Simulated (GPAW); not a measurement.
Planning a run of GPAW 26.7.0 on GeSe (honeycomb monolayer). The input:

```python
import json
import numpy as np
from gpaw.mpi import world
from gpaw.response.g0w0 import G0W0

gw = G0W0('full.gpw',
    filename='gw',
    kpts=[0, 8],
    bands=(3, 7),
    ecut=40,
    nbands=71,
    truncation='2D',
    integrate_gamma='sphere',
    q0_correction=True,
    frequencies={'type': 'nonlinear', 'domega0': 0.15, 'omega2': 15.0},
    eta=0.1,
    nblocksmax=True)
gw.calculate()
res = {mode: {k: v for k, v in r.items() if k != 'sigma_eskwn'}
       for mode, r in gw.all_results.items()}

if world.rank == 0:
    with open('result.json', 'w') as f:
        json.dump(res, f, default=lambda x: x.tolist())
```

```sh
mpirun -n 4 gpaw python run.py
```

The stored states that it reads are on a 12×12×1 mesh. The cell holds 2 atoms: 1 Ge and 1 Se. Its edges and angles: a = 3.545 Å, b = 3.545 Å, c = 11.400 Å, α = 90.0°, β = 90.0°, γ = 120.0°. Vacuum lies along c.

Question: Estimate wall time and host memory on 4 MPI ranks of Arm Neoverse V1, shared host.

It took 1.8 min; on shared hardware allow 55 s to 3.7 min. Peak host memory was 1.4 GiB.

The screening grows as filled bands × empty bands × pairs of k points, times the square of the screening basis for the matrix.

[Paths, hosts, dates, memory and timing lines, banners, echoed tables and standing remarks are left out of the program output.]

[Logs are printed without paths, hosts, clocks, repeated set-up lines and the standing remarks that a program may print on its own settings, such as how far it seeks lower states.]

[Runs of the session that timed out or met a known fault of the program may be left out.]

[Hosts, paths, dates, database ids (printed as entryN), source tags and the programs' standing remarks are cut or masked in the printed files.]
